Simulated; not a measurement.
# NbC/BP/NbC: conductance against the thickness of the layer, part 4 of 6

Wanted: T(E), the conductance and its decay constant for NbC/BP/NbC. Both electrodes are NbC rock salt(111); the barrier is BP zinc blende(111) (whole bilayers). In the first transport cell, after relaxation, the nearest pair of electrode and barrier is Nb–P at 2.91 Å, at a slant, at the lower face and Nb–B at 2.62 Å, at a slant, at the upper one. All share a net of side 3.182 Å, which strains the lower electrode by +0.0 % and the barrier by -1.1 %, against typed lattice constants near PBE's. The first steps treat the bulk electrodes alone.

PBE DFT, plane waves, PAW files (the session's first sound run).

So far, transmission at the Fermi level (a spin, zone mean): step 4 (transmission over a wide range of energy) 0.120. Also channels of the lower lead: step 4 1.33.

## 5. Conductance on a fine mesh, atomic planes in the barrier 4, gap between the electrodes 7.55 Å

Level of this step: PBE DFT, plane waves, PAW files; ballistic transmission by layer matching between semi-infinite leads.

System of this step: NbC/BP/NbC. The cell holds 34 atoms: 16 Nb, 14 C, 2 P and 2 B. Cell: a = 3.182 Å, b = 3.182 Å, c = 57.257 Å, α = 90.0°, β = 90.0°, γ = 120.0°. Regions: left electrode, 15 atoms (8 Nb and 7 C); barrier, 4 atoms (2 P and 2 B); right electrode, 15 atoms (8 Nb and 7 C). Vacuum lies along c.

The conductance needs T(E) within ten thermal energies of the Fermi level, on steps under 1.5 kT, and a finer mesh (30×30), since the current can rest on few wavevectors.

Contents of input.yaml:

```yaml
crystal:
  lattice:
    - [3.182, 0.0, 0.0]
    - [-1.591, 2.7556928348, 0.0]
    - [0.0, 0.0, 57.256953315]
  atoms:
    - { symbol: Nb, position: [0.33333333, 0.66666667, 0.1222558937] }
    - { symbol: C, position: [0.66666667, 0.33333333, 0.1448136041] }
    - { symbol: Nb, position: [0.0, 0.0, 0.1673713145] }
    - { symbol: C, position: [0.33333333, 0.66666667, 0.1899290249] }
    - { symbol: Nb, position: [0.66666667, 0.33333333, 0.2124867354] }
    - { symbol: C, position: [0.0, 0.0, 0.2350444458] }
    - { symbol: Nb, position: [0.33333333, 0.66666667, 0.2576021562] }
    - { symbol: C, position: [0.66666667, 0.33333333, 0.2801598666] }
    - { symbol: Nb, position: [0.0, 0.0, 0.302717577] }
    - { symbol: C, position: [0.33333333, 0.66666667, 0.3252752874] }
    - { symbol: Nb, position: [0.66666667, 0.33333333, 0.3478329978] }
    - { symbol: C, position: [0.0, 0.0, 0.3703907082] }
    - { symbol: Nb, position: [0.33333333, 0.66666667, 0.3929484186] }
    - { symbol: C, position: [0.66666667, 0.33333333, 0.415506129] }
    - { symbol: Nb, position: [0.0, 0.0, 0.4336656829] }
    - { symbol: P, position: [0.33333333, 0.66666667, 0.4731475455] }
    - { symbol: B, position: [0.66666667, 0.33333333, 0.4860182681] }
    - { symbol: P, position: [0.66666667, 0.33333333, 0.5205914551] }
    - { symbol: B, position: [0.0, 0.0, 0.5327947158] }
    - { symbol: Nb, position: [0.33333333, 0.66666667, 0.5655144601] }
    - { symbol: C, position: [0.66666667, 0.33333333, 0.584493871] }
    - { symbol: Nb, position: [0.0, 0.0, 0.6070515814] }
    - { symbol: C, position: [0.33333333, 0.66666667, 0.6296092918] }
    - { symbol: Nb, position: [0.66666667, 0.33333333, 0.6521670022] }
    - { symbol: C, position: [0.0, 0.0, 0.6747247126] }
    - { symbol: Nb, position: [0.33333333, 0.66666667, 0.697282423] }
    - { symbol: C, position: [0.66666667, 0.33333333, 0.7198401334] }
    - { symbol: Nb, position: [0.0, 0.0, 0.7423978438] }
    - { symbol: C, position: [0.33333333, 0.66666667, 0.7649555542] }
    - { symbol: Nb, position: [0.66666667, 0.33333333, 0.7875132646] }
    - { symbol: C, position: [0.0, 0.0, 0.8100709751] }
    - { symbol: Nb, position: [0.33333333, 0.66666667, 0.8326286855] }
    - { symbol: C, position: [0.66666667, 0.33333333, 0.8551863959] }
    - { symbol: Nb, position: [0.0, 0.0, 0.8777441063] }
kpoints:
  mp_grid: { grid: [12, 12, 1] }
scf:
  occupations: { method: fermi_dirac, width: 0.1 }
  max_iter: 150
hamiltonian:
  xc: pbe
output:
  transmission:
    kmesh: [30, 30]
    e_range: [-0.26, 0.27]
    de: 0.0375
    leads: [[6, 8], [26, 28]]
```

Run with:

```
$ dft run input.yaml --threads 4 --pin off --max-ram 10240MiB --backend cpu --events-out ev --progress --plain --runs-dir out
```

Numbers of over 12 decimals in the logs are rounded to 6 here.

The log of the run:

```text
[...]
Crystal: 34 atoms, lattice volume = 502.064 Å³
Basis set: ecut = 420 eV, 9887 PW (Γ)
Bands: 174, of which v1, the nominal top of the filled ones, is band 140 counted from 1 (139 counted from 0)
Symmetry: 6 space group operations
[...]
k-points: 19 of 144 (time reversal used)
[...]
SCF iter   1: F=—  HF=-78187.612267 eV  |F-HF|=—  |Δ(HF+E_count)|=         —  Δρ=8.98e-3  dr2=2.02e1  ethr=1.77e-3  ⟨swp⟩=7.6  Hψ=15650  notcnv=0
[...]
SCF iter   9: F=-78187.382972 eV  HF=-78187.382972 eV  |F-HF|=7.58e-8  |Δ(HF+E_count)|=   2.10e-9  Δρ=1.74e-6  dr2=9.09e-8  ethr=3.57e-11  ⟨swp⟩=8.9  Hψ=11840  notcnv=0
SCF 1 converged in 9 iterations: F = -78187.382972 eV  dr2 = 9.09e-8
[...]
transmission: 413 of 4095 steps passed
transmission: 820 of 4095 steps passed
[...]
transmission: 4095 of 4095 steps passed
SCF converged after 9 iterations
Free energy (F): -78187.382972 eV
[...]
Internal energy: -78186.908730 eV  (E = F + TS)
E sigma→0 (E₀):  -78187.145851 eV
Entropy (-TS):   -0.474242 eV (-13.948 meV/atom)
Fermi energy:    13.019036 eV
[...]
--- Band table (eV; the first three rows and the last of 19) ---
  k-point 0: bands = [... 136 lower, 12.3003, 12.3003, 12.5583, 12.5583, 12.5743, 12.5743, 12.5867, 12.5875, ... 30 higher]
  k-point 1: bands = [... 136 lower, 12.3490, 12.3648, 12.4352, 12.4605, 12.5228, 12.6404, 12.8427, 12.8569, ... 30 higher]
  k-point 2: bands = [... 136 lower, 12.2495, 12.4363, 12.4544, 12.5338, 12.7001, 12.7362, 12.7543, 12.8065, ... 30 higher]
  k-point 18: bands = [... 136 lower, 13.4260, 13.6016, 13.6888, 13.8122, 13.8338, 13.8347, 13.8473, 13.9111, ... 30 higher]
--- Transmission ---
  basis      : 85 plane waves across, 45 finite elements along
  points     : 91, standing for a mesh of 30 x 30
  filling    : by the input's occupations and mesh, since the crystals that have channels conduct as metals do. If one of these is a semiconductor, that mesh has misplaced its level
[...]
filled         : 6.8 meV over the level at which it is neutral
    channels       : 1.273333e0 a spin
    conductance    : 1.1175e15 S/m² at 300 K; may be off by some 0.0 % by where its bands' edges are placed, 4.0 % from the k-mesh, 0.0 % from the distance to neutral
    slowest decay  : 0.1746 /Å at (0.3333, 0.3000)
[...]
filled         : 5.1 meV over the level at which it is neutral
    channels       : 1.273333e0 a spin
[...]
slowest decay  : 0.1752 /Å at (0.3333, 0.3000)
  junction   : crystal 0 to crystal 1, 17.22 to 39.81 Å
    transmission   : 2.637603e-1 a spin
    conductance    : 2.3515e14 S/m² at 300 K (2.5173e14 on every other point, 2.3574e14 on every other energy)
    error estimate : 0.3 % from the energy spacing and 0.8 % from band edges of the leads and from resonances (wavevectors taken as independent; lower de), 8.4 % from the k-mesh, 39.8 % from the steps of its leads' Hamiltonians or their offsets (lay more layers), 0.0 % from the distance to neutral
    resistance     : 3.3580e-3 Ω µm² beyond half of each lead's own
```

Elapsed: 5.6 min, on 4 threads of Arm Neoverse N1, shared host; peak memory 2.6 GiB; 20 min of CPU time.

Numbers from this step:

```
free energy                                         : -78187.3830 eV
Fermi energy                                        : 13.02 eV
transmission at the Fermi level (a spin, zone mean) : 0.2638
channels of the lower lead                          : 1.273
channels of the upper lead                          : 1.273
potential step in the lower lead                    : 29.3 meV
ballistic conductance of the lower lead             : 1.12e15 S/m²
potential step in the upper lead                    : 38.8 meV
ballistic conductance of the upper lead             : 1.12e15 S/m²
junction conductance                                : 2.35e14 S/m²
error estimates by source, in the log's order       : 0.3, 0.8, 8.4, 39.8, 0 %
resistance-area product beyond the leads            : 0.003358 Ω um²
```

One spin. The transmission, zone mean by energy, zero at the Fermi level:

| energy (eV) | transmission, zone mean |
| --- | --- |
| -0.260 | 0.264 |
| -0.223 | 0.256 |
| -0.185 | 0.258 |
| -0.147 | 0.255 |
| -0.110 | 0.275 |
| -0.072 | 0.272 |
| -0.035 | 0.265 |
| 0.003 | 0.264 |
| 0.040 | 0.264 |
| 0.077 | 0.276 |
| 0.115 | 0.275 |
| 0.152 | 0.268 |
| 0.190 | 0.266 |
| 0.228 | 0.256 |
| 0.265 | 0.259 |

One spin. Open channels, zone mean against energy, zero at the Fermi level:

| energy (eV) | lower lead | upper lead |
| --- | --- | --- |
| -0.260 | 1.13 | 1.13 |
| -0.223 | 1.13 | 1.13 |
| -0.185 | 1.12 | 1.12 |
| -0.147 | 1.21 | 1.21 |
| -0.110 | 1.25 | 1.25 |
| -0.072 | 1.25 | 1.25 |
| -0.035 | 1.26 | 1.26 |
| 0.003 | 1.27 | 1.27 |
| 0.040 | 1.25 | 1.25 |
| 0.077 | 1.27 | 1.27 |
| 0.115 | 1.27 | 1.27 |
| 0.152 | 1.27 | 1.27 |
| 0.190 | 1.29 | 1.29 |
| 0.228 | 1.36 | 1.33 |
| 0.265 | 1.39 | 1.39 |

Transmission over k1 and k2. At 0.0025 eV from the Fermi level.

Ten even steps from '_' (0.000) to '@' (0.792), each cell a mean:
```
____..--**..__==----..__++==::..______....____::______::____
..::--**%%::__++--::==--..++##==--::......____________......
::++##%%%%==..::++====++..::++%%##**++::__________________..
____..::====::__##@@%%%%%%::::--==--..______________________
::::--==........++%%++--++**--........----::::::__________::
--------==##==++--%%++::..**%%..++==##**--------____________
__::--::==@@##**%%::::%%::@@--..####**%%**----==________..__
..__..++==@@**::::%%::--==%%==::--@@::--##%%==++____..::__..
::++--....####==::==++++==****::++**::--==%%##....::**::____
__::****--..::**####==####____..==@@==##==%%==__::==%%--____
____::####==::::==..::--==__..____::----::----..::==%%**::__
____..==%%==::..++@@--++==%%::..____##**--++@@**..::==##++..
..____::##::....**%%==**--##**::====++##++**--++**==..::====
::..__::--..__++++@@**....@@----++@@==----@@..::##@@==++....
____....______==----%%##++**++..--##--++::::##++##@@==--==..
::____________----::--##%%++##..##%%..++==**++****@@==------
--::__________------==++::......++##==::==%%==....::..++==--
________________________..::----..--%%##%%@@**..::----::..__
..____________________..==**####==..--********..::++####**==
::....______________....::--==**##==..++--::--++__--%%**==--
______..______..____....______..--++--__::----==__..##==..__
______::::____--::____::::________..--::__..----____--::____
```
Columns: k1 (b1) from -0.5 to 0.467; rows upwards: k2 (b2) from -0.5 to 0.467.

G = 2.4e14 S/m² (1/G = 0.00425 Ω µm²). The largest error estimate is 40 %, from the leads' potential steps. In the worse lead the potential repeats within 39 meV, which the program flags as too much for a lead, so G carries that doubt. By hand, Landauer's formula with T at one energy: G = (e²/h) ΣT / A = 3.874e-5 S × 0.528 / 8.769 Å² = 2.3e14 S/m², with T summed over both spins. The printed value averages T over the Fermi window and is 1.0 times this.

## 6. Conductance, 36 atoms

System of this step: NbC/BP/NbC. The cell holds 36 atoms: 16 Nb, 14 C, 3 P and 3 B. Cell: a = 3.182 Å, b = 3.182 Å, c = 59.902 Å, α = 90.0°, β = 90.0°, γ = 120.0°. Regions: left electrode, 15 atoms (8 Nb and 7 C); barrier, 6 atoms (3 P and 3 B); right electrode, 15 atoms (8 Nb and 7 C). Vacuum lies along c.

Barrier layers are added or taken out in the middle, and the relaxed faces stay.

Contents of input.yaml:

```yaml
crystal:
  lattice:
    - [3.182, 0.0, 0.0]
    - [-1.591, 2.7556928348, 0.0]
    - [0.0, 0.0, 59.9021979385]
  atoms:
    - { symbol: Nb, position: [0.33333333, 0.66666667, 0.1168571478] }
    - { symbol: C, position: [0.66666667, 0.33333333, 0.1384187235] }
    - { symbol: Nb, position: [0.0, 0.0, 0.1599802991] }
    - { symbol: C, position: [0.33333333, 0.66666667, 0.1815418747] }
    - { symbol: Nb, position: [0.66666667, 0.33333333, 0.2031034504] }
    - { symbol: C, position: [0.0, 0.0, 0.224665026] }
    - { symbol: Nb, position: [0.33333333, 0.66666667, 0.2462266016] }
    - { symbol: C, position: [0.66666667, 0.33333333, 0.2677881773] }
    - { symbol: Nb, position: [0.0, 0.0, 0.2893497529] }
    - { symbol: C, position: [0.33333333, 0.66666667, 0.3109113285] }
    - { symbol: Nb, position: [0.66666667, 0.33333333, 0.3324729042] }
    - { symbol: C, position: [0.0, 0.0, 0.3540344798] }
    - { symbol: Nb, position: [0.33333333, 0.66666667, 0.3755960554] }
    - { symbol: C, position: [0.66666667, 0.33333333, 0.3971576311] }
    - { symbol: Nb, position: [0.0, 0.0, 0.4145152701] }
    - { symbol: P, position: [0.33333333, 0.66666667, 0.4522536377] }
    - { symbol: B, position: [0.66666667, 0.33333333, 0.464555997] }
    - { symbol: P, position: [0.66666667, 0.33333333, 0.4976024531] }
    - { symbol: B, position: [0.0, 0.0, 0.5084498461] }
    - { symbol: P, position: [0.0, 0.0, 0.5417618448] }
    - { symbol: B, position: [0.33333333, 0.66666667, 0.553426217] }
    - { symbol: Nb, position: [0.66666667, 0.33333333, 0.5847010773] }
    - { symbol: C, position: [0.0, 0.0, 0.6028423689] }
    - { symbol: Nb, position: [0.33333333, 0.66666667, 0.6244039446] }
    - { symbol: C, position: [0.66666667, 0.33333333, 0.6459655202] }
    - { symbol: Nb, position: [0.0, 0.0, 0.6675270958] }
    - { symbol: C, position: [0.33333333, 0.66666667, 0.6890886715] }
    - { symbol: Nb, position: [0.66666667, 0.33333333, 0.7106502471] }
    - { symbol: C, position: [0.0, 0.0, 0.7322118227] }
    - { symbol: Nb, position: [0.33333333, 0.66666667, 0.7537733984] }
    - { symbol: C, position: [0.66666667, 0.33333333, 0.775334974] }
    - { symbol: Nb, position: [0.0, 0.0, 0.7968965496] }
    - { symbol: C, position: [0.33333333, 0.66666667, 0.8184581253] }
    - { symbol: Nb, position: [0.66666667, 0.33333333, 0.8400197009] }
    - { symbol: C, position: [0.0, 0.0, 0.8615812765] }
    - { symbol: Nb, position: [0.33333333, 0.66666667, 0.8831428522] }
kpoints:
  mp_grid: { grid: [12, 12, 1] }
scf:
  occupations: { method: fermi_dirac, width: 0.1 }
  max_iter: 150
hamiltonian:
  xc: pbe
output:
  transmission:
    kmesh: [30, 30]
    e_range: [-0.26, 0.27]
    de: 0.0375
    leads: [[6, 8], [28, 30]]
```

The log of the run:

```text
[...]
Crystal: 36 atoms, lattice volume = 525.259 Å³
Basis set: ecut = 420 eV, 10317 PW (Γ)
Bands: 180, of which v1, the nominal top of the filled ones, is band 144 counted from 1 (143 counted from 0)
Symmetry: 6 space group operations
[...]
k-points: 19 of 144 (time reversal used)
[...]
SCF iter   1: F=—  HF=-79099.939434 eV  |F-HF|=—  |Δ(HF+E_count)|=         —  Δρ=8.71e-3  dr2=2.03e1  ethr=1.77e-3  ⟨swp⟩=8.0  Hψ=16562  notcnv=0
[...]
SCF iter  10: F=-79099.715324 eV  HF=-79099.715324 eV  |F-HF|=5.21e-9  |Δ(HF+E_count)|=   2.04e-9  Δρ=5.22e-7  dr2=6.44e-9  ethr=3.47e-11  ⟨swp⟩=9.3  Hψ=9015  notcnv=0
SCF 1 converged in 10 iterations: F = -79099.715324 eV  dr2 = 6.44e-9
[...]
transmission: 449 of 4459 steps passed
transmission: 894 of 4459 steps passed
[...]
transmission: 4459 of 4459 steps passed
SCF converged after 10 iterations
Free energy (F): -79099.715324 eV
[...]
Internal energy: -79099.228519 eV  (E = F + TS)
E sigma→0 (E₀):  -79099.471922 eV
Entropy (-TS):   -0.486805 eV (-13.522 meV/atom)
Fermi energy:    12.880939 eV
[...]
--- Band table (eV; the first three rows and the last of 19) ---
  k-point 0: bands = [... 140 lower, 12.2445, 12.2445, 12.4129, 12.4129, 12.4342, 12.4342, 12.4483, 12.4494, ... 32 higher]
  k-point 1: bands = [... 140 lower, 12.2142, 12.2378, 12.2913, 12.3231, 12.3819, 12.5119, 12.7094, 12.7098, ... 32 higher]
  k-point 2: bands = [... 140 lower, 12.1105, 12.2992, 12.3093, 12.4584, 12.5671, 12.5830, 12.6075, 12.6805, ... 32 higher]
  k-point 18: bands = [... 140 lower, 13.3472, 13.4276, 13.5558, 13.6761, 13.6959, 13.6979, 13.7318, 13.7577, ... 32 higher]
--- Transmission ---
  basis      : 85 plane waves across, 49 finite elements along
  points     : 91, standing for a mesh of 30 x 30
[...]
filled         : 7.7 meV over the level at which it is neutral
    channels       : 1.273333e0 a spin
[...]
slowest decay  : 0.1743 /Å at (0.3333, 0.3000)
[...]
filled         : 6.7 meV over the level at which it is neutral
    channels       : 1.273333e0 a spin
[...]
slowest decay  : 0.1746 /Å at (0.3333, 0.3000)
  junction   : crystal 0 to crystal 1, 17.22 to 42.45 Å
    transmission   : 1.591095e-1 a spin
[...]
resistance     : 7.0682e-3 Ω µm² beyond half of each lead's own
```

Run time: 5.9 min. Hardware: 4 threads; peak memory 2.8 GiB; 22 min of CPU time.

This step gave:

- free energy: -79099.7153 eV
- Fermi energy: 12.88 eV
- transmission at the Fermi level (a spin, zone mean): 0.1591
- potential step in the lower lead: 29 meV
- potential step in the upper lead: 38.4 meV
- junction conductance: 1.26e14 S/m²
- error estimates by source, in the log's order: 1.8, 1.6, 10, 46.1, 1 %
- resistance-area product beyond the leads: 0.007068 Ω um²

One spin. Table of transmission, zone mean by energy, zero at the Fermi level:

| energy (eV) | transmission, zone mean |
| --- | --- |
| -0.260 | 0.129 |
| -0.223 | 0.122 |
| -0.185 | 0.118 |
| -0.147 | 0.128 |
| -0.110 | 0.131 |
| -0.072 | 0.123 |
| -0.035 | 0.126 |
| 0.003 | 0.159 |
| 0.040 | 0.147 |
| 0.077 | 0.137 |
| 0.115 | 0.149 |
| 0.152 | 0.141 |
| 0.190 | 0.159 |
| 0.228 | 0.148 |
| 0.265 | 0.145 |

One spin. Table of open channels, zone mean by energy, zero at the Fermi level:

| energy (eV) | lower lead | upper lead |
| --- | --- | --- |
| -0.260 | 1.13 | 1.13 |
| -0.223 | 1.13 | 1.13 |
| -0.185 | 1.12 | 1.12 |
| -0.147 | 1.21 | 1.21 |
| -0.110 | 1.25 | 1.25 |
| -0.072 | 1.25 | 1.25 |
| -0.035 | 1.26 | 1.26 |
| 0.003 | 1.27 | 1.27 |
| 0.040 | 1.25 | 1.26 |
| 0.077 | 1.27 | 1.27 |
| 0.115 | 1.27 | 1.27 |
| 0.152 | 1.27 | 1.27 |
| 0.190 | 1.29 | 1.29 |
| 0.228 | 1.37 | 1.35 |
| 0.265 | 1.39 | 1.39 |

Transmission over k1 and k2. At 0.0025 eV from the Fermi level.

Ten even steps from '_' (0.000) to '@' (0.791), each cell a mean:
```
________......______..__..______________..__::__::__::______
________..::____________..::..____________..--______--______
......::----..::..____..::..----::..........++==____++==....
......::----::__::..::....::..----::..____....__________....
..______::....__++::......----....__::____....______--__....
________....====::==::..__--++__====::..________::__++==..::
..________::::..==..::++::##--..==::......______::__::__....
....______::::....**----++**==::--++....::..________::______
__..::..::..::....::++++==%%%%==++**..::..::::::__::..______
____..::::..------++==**%%@@==++%%##++++::--++__..--..______
______..----..::....::--==@@____::@@----::::::__::==--..____
________::--..__++==--==++%%%%::::%%%%++========....--::____
________..::__..--::..==--******%%@@++****--....--..::..::..
..______....__..........__**----++##==----++....::....__....
....____::__..______..::..::==..--**====::::--..::::______..
......--==__::________....--++__====__--::--::==--..________
____....==__..__________::......==::......::==....__::______
......________..::..____....::::..--..::::..--__::::::......
......----____==--........::::----__::........::..==--::....
________==____..==____________..::::..____________--::..____
________::__..__......______________::____________....______
________::__::__..::__..______________..__::____::__..______
```
Columns: k1 (b1) from -0.5 to 0.467; rows upwards: k2 (b2) from -0.5 to 0.467.

G = 1.3e14 S/m² (1/G = 0.00796 Ω µm²), 0.53 times the step before of this kind. The largest error estimate is 46 %, from the leads' potential steps. In the worse lead the potential repeats within 38 meV, which the program flags as too much for a lead, so G carries that doubt.

(Continued in part 5 of 6.)

[Logs are printed without paths, hosts, clocks, repeated set-up lines and the standing remarks that a program may print on its own settings, such as how far it seeks lower states.]

[Hosts, paths, dates, database ids (printed as entryN), source tags and the programs' standing remarks are cut or masked in the printed files.]
